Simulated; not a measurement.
# Scatterers in a linear Cu chain, part 2 of 5

Wanted: T(E), conductance and thermopower of the chain with each of a few defects.

DFT PBE, plane waves, PAW; relaxation of a chain's period (the session's first sound run).

So far. Step 2 (Relaxing the period): The cell's length comes to 2.303 Å with no moment.

## 3. Bands of the perfect wire

This step: DFT PBE, plane waves, PAW; channels and complex bands of a perfect chain.

At the relaxed period the Bloch states of the perfect chain are found at each energy: those that move forward count the open channels, and those that decay describe how a disturbance dies away inside the wire itself. An energy step of 0.035 eV is under the 0.039 eV that the program asks for its thermal average at 300 K.

File input.yaml:

```yaml
crystal:
  lattice:
    - [7.5, 0.0, 0.0]
    - [0.0, 7.5, 0.0]
    - [0.0, 0.0, 2.3025346513]
  atoms:
    - { symbol: Cu, position: [0.5, 0.5, 0.0] }
kpoints:
  mp_grid: { grid: [1, 1, 35] }
scf:
  occupations: { method: fermi_dirac, width: 0.05 }
hamiltonian:
  xc: pbe
output:
  transmission:
    e_range: [-2, 2]
    de: 0.035
    kmesh: [1, 1]
    reduced_basis: true
    leads: [[0, 0]]
```

The run is started by

```sh
> dft run input.yaml --threads 4 --pin off --max-ram 8192MiB --backend cpu --events-out ev --progress --plain --runs-dir out
```

Numbers of over 12 decimals in the logs are rounded to 6 here.

The log of the run:

```text
[...]
Crystal: 1 atoms, lattice volume = 129.518 Å³
Basis set: ecut = 420 eV, 2527 PW (Γ)
Bands: 14, of which v1, the nominal top of the filled ones, is band 10 counted from 1 (9 counted from 0)
Symmetry: 16 space group operations
[...]
k-points: 18 of 35
[...]
SCF iter   1: F=—  HF=-6623.186841 eV  |F-HF|=—  |Δ(HF+E_count)|=         —  Δρ=1.55e-3  dr2=2.40e-3  ethr=1.77e-3  ⟨swp⟩=5.1  Hψ=1425  notcnv=0
[...]
SCF iter   7: F=-6623.190119 eV  HF=-6623.190119 eV  |F-HF|=1.00e-9  |Δ(HF+E_count)|=   2.17e-9  Δρ=1.13e-6  dr2=8.95e-10  ethr=1.98e-10  ⟨swp⟩=1.3  Hψ=705  notcnv=0
SCF 1 converged in 7 iterations: F = -6623.190119 eV  dr2 = 8.95e-10
[...]
transmission: 3 of 18 steps passed
transmission: 6 of 18 steps passed
[...]
transmission: 18 of 18 steps passed
SCF converged after 7 iterations
Free energy (F): -6623.190119 eV
[...]
Internal energy: -6623.175420 eV  (E = F + TS)
E sigma→0 (E₀):  -6623.182770 eV
Entropy (-TS):   -0.014699 eV (-14.699 meV/atom)
Fermi energy:    -3.291441 eV
[...]
--- Band table (eV; the first three rows and the last of 18) ---
  k-point 0: bands = [... 6 lower, -4.1406, -4.1380, -3.3676, -3.3676, -0.1534, -0.1534, 1.4471, 2.7642]
  k-point 1: bands = [... 6 lower, -4.1376, -4.1350, -3.3883, -3.3883, -0.1185, -0.1185, 1.4693, 2.7867]
  k-point 2: bands = [... 6 lower, -4.1287, -4.1262, -3.4480, -3.4480, -0.0160, -0.0160, 1.5356, 2.8542]
  k-point 17: bands = [... 6 lower, -3.7706, -3.7702, -3.4311, 0.7485, 3.6522, 6.5778, 6.5778, 8.0113]
--- Transmission ---
  basis      : 497 plane waves across, 3 finite elements along
  points     : 1, standing for a mesh of 1 x 1
  filling    : by the input's occupations and mesh, since the crystals that have channels conduct as metals do. If one of these is a semiconductor, that mesh has misplaced its level
  energies   : 115 from -2.000000 to 1.990000 eV about the Fermi level, 0.035000 eV apart; the leads are filled to 0.000000 eV, and channels, transmission and decay are at -0.005000 eV
  crystal 0  : Cu1, at the sites [0, 0], period 2.3025 Å: whole cells are its period
    offset         : up to 0.0000 Å between an atom of the period and one for which it stands
    filled         : 40.0 meV over the level at which it is neutral
    channels       : 1.000000e0 a spin
    conductance    : 1.5220e14 S/m² at 300 K; may be off by some 0.0 % by where its bands' edges are placed, 28.5 % from the distance to neutral
```

Wall time 8.1 s (4 threads of Arm Neoverse V1, shared host); peak memory 0.4 GiB.

In the SCF lines HF is the Harris–Foulkes energy and dr2 the Hartree energy of the density residual, in eV; the loop may stop once dr2 is under the threshold and the program's other checks hold. Hψ counts applications of the Hamiltonian.

Numbers from this step:

```
energy at zero smearing                                  : -6623.1828 eV
channels at the energy nearest the Fermi level, one spin : 1
conductance of the lead as this run defines it           : 1.105 G₀
band gap                                                 : 0 eV
```

Open channels of the lead, one spin against energy, zero at the Fermi level:

energy (eV), open channels of the lead, one spin and a bar from the least value:
```
    -2.00       1.00 
    -1.90       1.00 
    -1.79       1.00 
    -1.69       3.00 ############
    -1.58       3.00 ############
    -1.48       3.00 ############
    -1.37       3.00 ############
    -1.23       3.00 ############
    -1.12       3.00 ############
    -1.02       4.00 ##################
    -0.92       4.00 ##################
    -0.81       6.00 ##############################
    -0.70       6.00 ##############################
    -0.60       6.00 ##############################
    -0.49       6.00 ##############################
    -0.39       4.00 ##################
    -0.28       4.00 ##################
    -0.18       4.00 ##################
    -0.07       1.00 
    -0.01       1.00 
     0.07       1.00 
     0.17       1.00 
     0.28       1.00 
     0.38       1.00 
     0.48       1.00 
     0.59       1.00 
     0.69       1.00 
     0.80       1.00 
     0.91       1.00 
     1.01       1.00 
     1.11       1.00 
     1.22       1.00 
     1.36       1.00 
     1.47       1.00 
     1.57       1.00 
     1.68       1.00 
     1.78       1.00 
     1.89       1.00 
     1.99       1.00
```

The slowest values at each energy, most degenerate partners merged, listed up to 1.5 1/Å. The Im kz of the slowest decaying states by energy, zero at the Fermi level:

```csv
energy (eV),decay 1 (Å⁻¹),decay 2 (Å⁻¹),decay 3 (Å⁻¹),decay 4 (Å⁻¹)
-2.000,0.424,0.699,1.14,1.15
-1.790,0.230,0.622,1.07,1.08
-1.615,0.548,0.994,1.00,1.33
-1.405,0.437,0.886,0.894,1.31
-1.195,0.277,0.738,0.745,1.29
-0.985,0.494,0.501,1.27,1.28
-0.810,1.25,1.26,1.41,-
-0.600,1.22,1.25,1.38,-
-0.390,0.411,0.411,1.20,1.23
-0.215,0.670,0.670,1.18,1.22
-0.005,0.141,0.244,0.850,0.850
0.205,0.266,0.392,0.976,0.976
0.415,0.333,0.494,1.07,1.07
0.590,0.369,0.561,1.08,1.14
0.800,0.399,0.629,1.05,1.15
1.010,0.417,0.686,1.02,1.13
1.185,0.425,0.728,0.996,1.12
1.395,0.426,0.773,0.966,1.11
1.605,0.421,0.813,0.934,1.10
1.815,0.408,0.849,0.902,1.08
```

By hand: the program gives 1.5220 × 10^14 S/m² over the cell's cross-section of 56.25 Å² = 5.625 × 10^-19 m², so one cell conducts 8.561 × 10^-5 S. Divided by G0 = 2e²/h = 7.748 × 10^-5 S this is 1.10 G0, a resistance of 11.7 kΩ.

At the computed energy nearest the Fermi level there are 1 channel a spin, and the thermal average gives 1.10 G₀.

## 4. Relaxation of the scattering region, 13 atoms, defect one Cu replaced by Zn

This step: DFT PBE, plane waves, PAW; relaxation of a junction in a chain, ends held.

System of this step: linear Cu chain, one Cu replaced by Zn. The cell holds 13 atoms: 12 Cu and 1 Zn. Cell: a = 7.500 Å, b = 7.500 Å, c = 29.753 Å, α = 90.0°, β = 90.0°, γ = 90.0°. Regions: held atoms, 7 atoms (7 Cu); free atoms, 6 atoms (5 Cu and 1 Zn). Vacuum lies along a and b. The structure's axis is c.

6 atoms at the defect are free to relax, while 7 stay where the perfect chain has them, so that the ends still repeat as a lead.

File input.yaml:

```yaml
crystal:
  lattice:
    - [7.5, 0.0, 0.0]
    - [0.0, 7.5, 0.0]
    - [0.0, 0.0, 29.7529504673]
  atoms:
    - { symbol: Cu, position: [0.5, 0.5, 0.0] }
    - { symbol: Cu, position: [0.5, 0.5, 0.077388448] }
    - { symbol: Cu, position: [0.5, 0.5, 0.154776895] }
    - { symbol: Cu, position: [0.5, 0.5, 0.232165343] }
    - { symbol: Cu, position: [0.5, 0.5, 0.309553791] }
    - { symbol: Cu, position: [0.5, 0.5, 0.386942239] }
    - { symbol: Zn, position: [0.5, 0.5, 0.461305776] }
    - { symbol: Cu, position: [0.5, 0.5, 0.535669314] }
    - { symbol: Cu, position: [0.5, 0.5, 0.613057761] }
    - { symbol: Cu, position: [0.5, 0.5, 0.690446209] }
    - { symbol: Cu, position: [0.5, 0.5, 0.767834657] }
    - { symbol: Cu, position: [0.5, 0.5, 0.845223105] }
    - { symbol: Cu, position: [0.5, 0.5, 0.922611552] }
kpoints:
  mp_grid: { grid: [1, 1, 3] }
scf:
  occupations: { method: fermi_dirac, width: 0.05 }
hamiltonian:
  xc: pbe
relax:
  constraints: [{ sites: [0, 1, 2, 3, 10, 11, 12] }]
  f_tol: 0.03
  max_steps: 40
```

The log of the run:

```text
Warning: crystal.symmetry: narrowed to the stabiliser of the relax constraints — unitary ops 16 → 8; lowered at sites 3, 9 (the operations that carried what is held of a site onto what its image site leaves free; the constrained walk keeps no symmetry that its constraints do not admit)
[...]
Crystal: 13 atoms, lattice volume = 1673.603 Å³
Basis set: ecut = 420 eV, 32731 PW (Γ), exchange–correlation on 108×108×400 points (8 copies of the dense FFT grid, shifted against one another)
Bands: 144, of which v1, the nominal top of the filled ones, is band 120 counted from 1 (119 counted from 0)
Symmetry: 8 space group operations
k-points: 2 of 3 (time reversal used)
[...]
SCF iter   1: F=—  HF=-82796.852736 eV  |F-HF|=—  |Δ(HF+E_count)|=         —  Δρ=3.18e-3  dr2=2.01e-1  ethr=1.77e-3  ⟨swp⟩=7.0  Hψ=1193  notcnv=0  defer=3
[...]
SCF iter  10: F=-82796.874888 eV  HF=-82796.874902 eV  |F-HF|=1.34e-5  |Δ(HF+E_count)|=   2.93e-6  Δρ=2.90e-5  dr2=1.75e-5  ethr=9.37e-9  ⟨swp⟩=4.0  Hψ=828  notcnv=0
SCF 1 converged in 10 iterations: F = -82796.874888 eV  dr2 = 1.75e-5
[...]
relax step   1: F+E_penalty+E_count = -82796.87488828 eV  Δ(F+E_penalty+E_count) = +0.000e0 eV  max|allowed force component| = 7.758e-1 eV/Å  Δτ_max = 0.0000 Å  (10 SCF iters, dr2 threshold 2.25e-5 eV, accepted)
[...]
SCF iter   6: F=-82796.921393 eV  HF=-82796.921421 eV  |F-HF|=2.86e-5  |Δ(HF+E_count)|=   5.57e-6  Δρ=3.80e-5  dr2=2.97e-5  ethr=1.57e-8  ⟨swp⟩=3.0  Hψ=1016  notcnv=0
SCF 2 converged in 6 iterations: F = -82796.921393 eV  dr2 = 2.97e-5
relax step   2: F+E_penalty+E_count = -82796.92139264 eV  Δ(F+E_penalty+E_count) = -4.650e-2 eV  max|allowed force component| = 4.164e-1 eV/Å  Δτ_max = 0.0456 Å  (6 SCF iters, dr2 threshold 3.76e-5 eV, accepted)
SCF iter   1: F=—  HF=-82796.944472 eV  |F-HF|=—  |Δ(HF+E_count)|=         —  Δρ=8.19e-4  dr2=7.68e-3  ethr=3.15e-5  ⟨swp⟩=6.0  Hψ=846  notcnv=0  defer=33
[...]
SCF iter   7: F=-82796.941631 eV  HF=-82796.941638 eV  |F-HF|=7.14e-6  |Δ(HF+E_count)|=   2.53e-6  Δρ=2.04e-5  dr2=1.02e-5  ethr=4.52e-9  ⟨swp⟩=3.0  Hψ=948  notcnv=0
SCF 3 converged in 7 iterations: F = -82796.941631 eV  dr2 = 1.02e-5
relax step   3: F+E_penalty+E_count = -82796.94163115 eV  Δ(F+E_penalty+E_count) = -2.024e-2 eV  max|allowed force component| = 4.898e-2 eV/Å  Δτ_max = 0.0530 Å  (7 SCF iters, dr2 threshold 1.08e-5 eV, accepted)
SCF iter   1: F=—  HF=-82796.942599 eV  |F-HF|=—  |Δ(HF+E_count)|=         —  Δρ=8.19e-5  dr2=9.64e-5  ethr=3.09e-7  ⟨swp⟩=5.0  Hψ=786  notcnv=0  defer=32
[...]
SCF iter   9: F=-82796.941856 eV  HF=-82796.941856 eV  |F-HF|=5.22e-8  |Δ(HF+E_count)|=   2.49e-8  Δρ=1.86e-6  dr2=7.45e-8  ethr=4.17e-11  ⟨swp⟩=3.5  Hψ=754  notcnv=0
SCF 4 converged in 9 iterations: F = -82796.941856 eV  dr2 = 7.45e-8
relax step   4: F+E_penalty+E_count = -82796.94185588 eV  Δ(F+E_penalty+E_count) = -2.247e-4 eV  max|allowed force component| = 6.751e-3 eV/Å  Δτ_max = 0.0056 Å  (9 SCF iters, accepted)
SCF converged after 9 iterations
Free energy (F): -82796.941856 eV
[...]
Internal energy: -82796.783253 eV  (E = F + TS)
E sigma→0 (E₀):  -82796.862554 eV
Entropy (-TS):   -0.158603 eV (-12.200 meV/atom)
Fermi energy:    -3.153007 eV
[...]
--- Forces (eV/Å), atoms counted from 1 ---
  atom   1  Cu     0.00000000     0.00000000     0.00888347
  atom   2  Cu    -0.00000000     0.00000000    -0.01181422
  atom   3  Cu    -0.00000000     0.00000000     0.00148688
  atom   4  Cu     0.00000000     0.00000000    -0.24179842
  atom   5  Cu    -0.00000000     0.00000000     0.00567468
  atom   6  Cu     0.00000000     0.00000000    -0.00514350
  atom   7  Zn     0.00000000     0.00000000    -0.00012856
  atom   8  Cu    -0.00000000     0.00000000     0.00564484
  atom   9  Cu     0.00000000     0.00000000    -0.00675144
  atom  10  Cu    -0.00000000     0.00000000     0.00110093
  atom  11  Cu    -0.00000000     0.00000000     0.23136521
  atom  12  Cu    -0.00000000     0.00000000     0.02159169
  atom  13  Cu     0.00000000     0.00000000    -0.01012560
  max |Σ_I F_I| component: 1.41e-5 eV/Å
--- Relaxed structure (4 steps of the walk, 4 accepted, 0 SCFs on fresh bases) ---
  F+E_penalty+E_count = -82796.94185588 eV   max|allowed force component| = 6.751e-3 eV/Å
  atoms:
    - { symbol: Cu, position: [0.5, 0.5, 1.5384614736004318e-10] }
    - { symbol: Cu, position: [0.5, 0.5, 0.077388] }
    - { symbol: Cu, position: [0.5, 0.5, 0.154777] }
    - { symbol: Cu, position: [0.5, 0.5, 0.232165] }
    - { symbol: Cu, position: [0.5, 0.5, 0.308334] }
    - { symbol: Cu, position: [0.5, 0.5, 0.384797] }
    - { symbol: Zn, position: [0.5, 0.5, 0.461983] }
    - { symbol: Cu, position: [0.5, 0.5, 0.539171] }
    - { symbol: Cu, position: [0.5, 0.5, 0.615629] }
    - { symbol: Cu, position: [0.5, 0.5, 0.691842] }
    - { symbol: Cu, position: [0.5, 0.5, 0.767835] }
    - { symbol: Cu, position: [0.5, 0.5, 0.845223] }
    - { symbol: Cu, position: [0.5, 0.5, 0.922612] }
```

It took 45 s on 4 threads; peak memory 2.2 GiB; 2.9 min of CPU time.

The steps of the relaxation:

```csv
step,energy less that of the first step (eV),largest force component (eV/Å)
1,0.0000,0.7758
2,-0.0465,0.4164
3,-0.0667,0.0490
4,-0.0670,0.0068
```

The atoms that moved most (Å):

```csv
atom,dx,dy,dz,length
Cu8,0.000,0.000,0.104,0.104
Cu9,0.000,0.000,0.077,0.077
Cu6,0.000,0.000,-0.064,0.064
Cu10,0.000,0.000,0.042,0.042
Cu5,0.000,0.000,-0.036,0.036
Zn7,0.000,0.000,0.020,0.020
```

Numbers from this step:

| Item | Value |
| --- | --- |
| energy at zero smearing | -82796.8626 eV |

The largest force component on a free atom ends at 0.007 eV/Å, under the limit of 0.03. Zn ends nearest to Cu at 2.30 Å and Cu at 2.30 Å.

(Part 2 of 5 ends here.)

[Logs are printed without paths, hosts, clocks, repeated set-up lines and the standing remarks that a program may print on its own settings, such as how far it seeks lower states.]

[Hosts, paths, dates, database ids (printed as entryN), source tags and the programs' standing remarks are cut or masked in the printed files.]
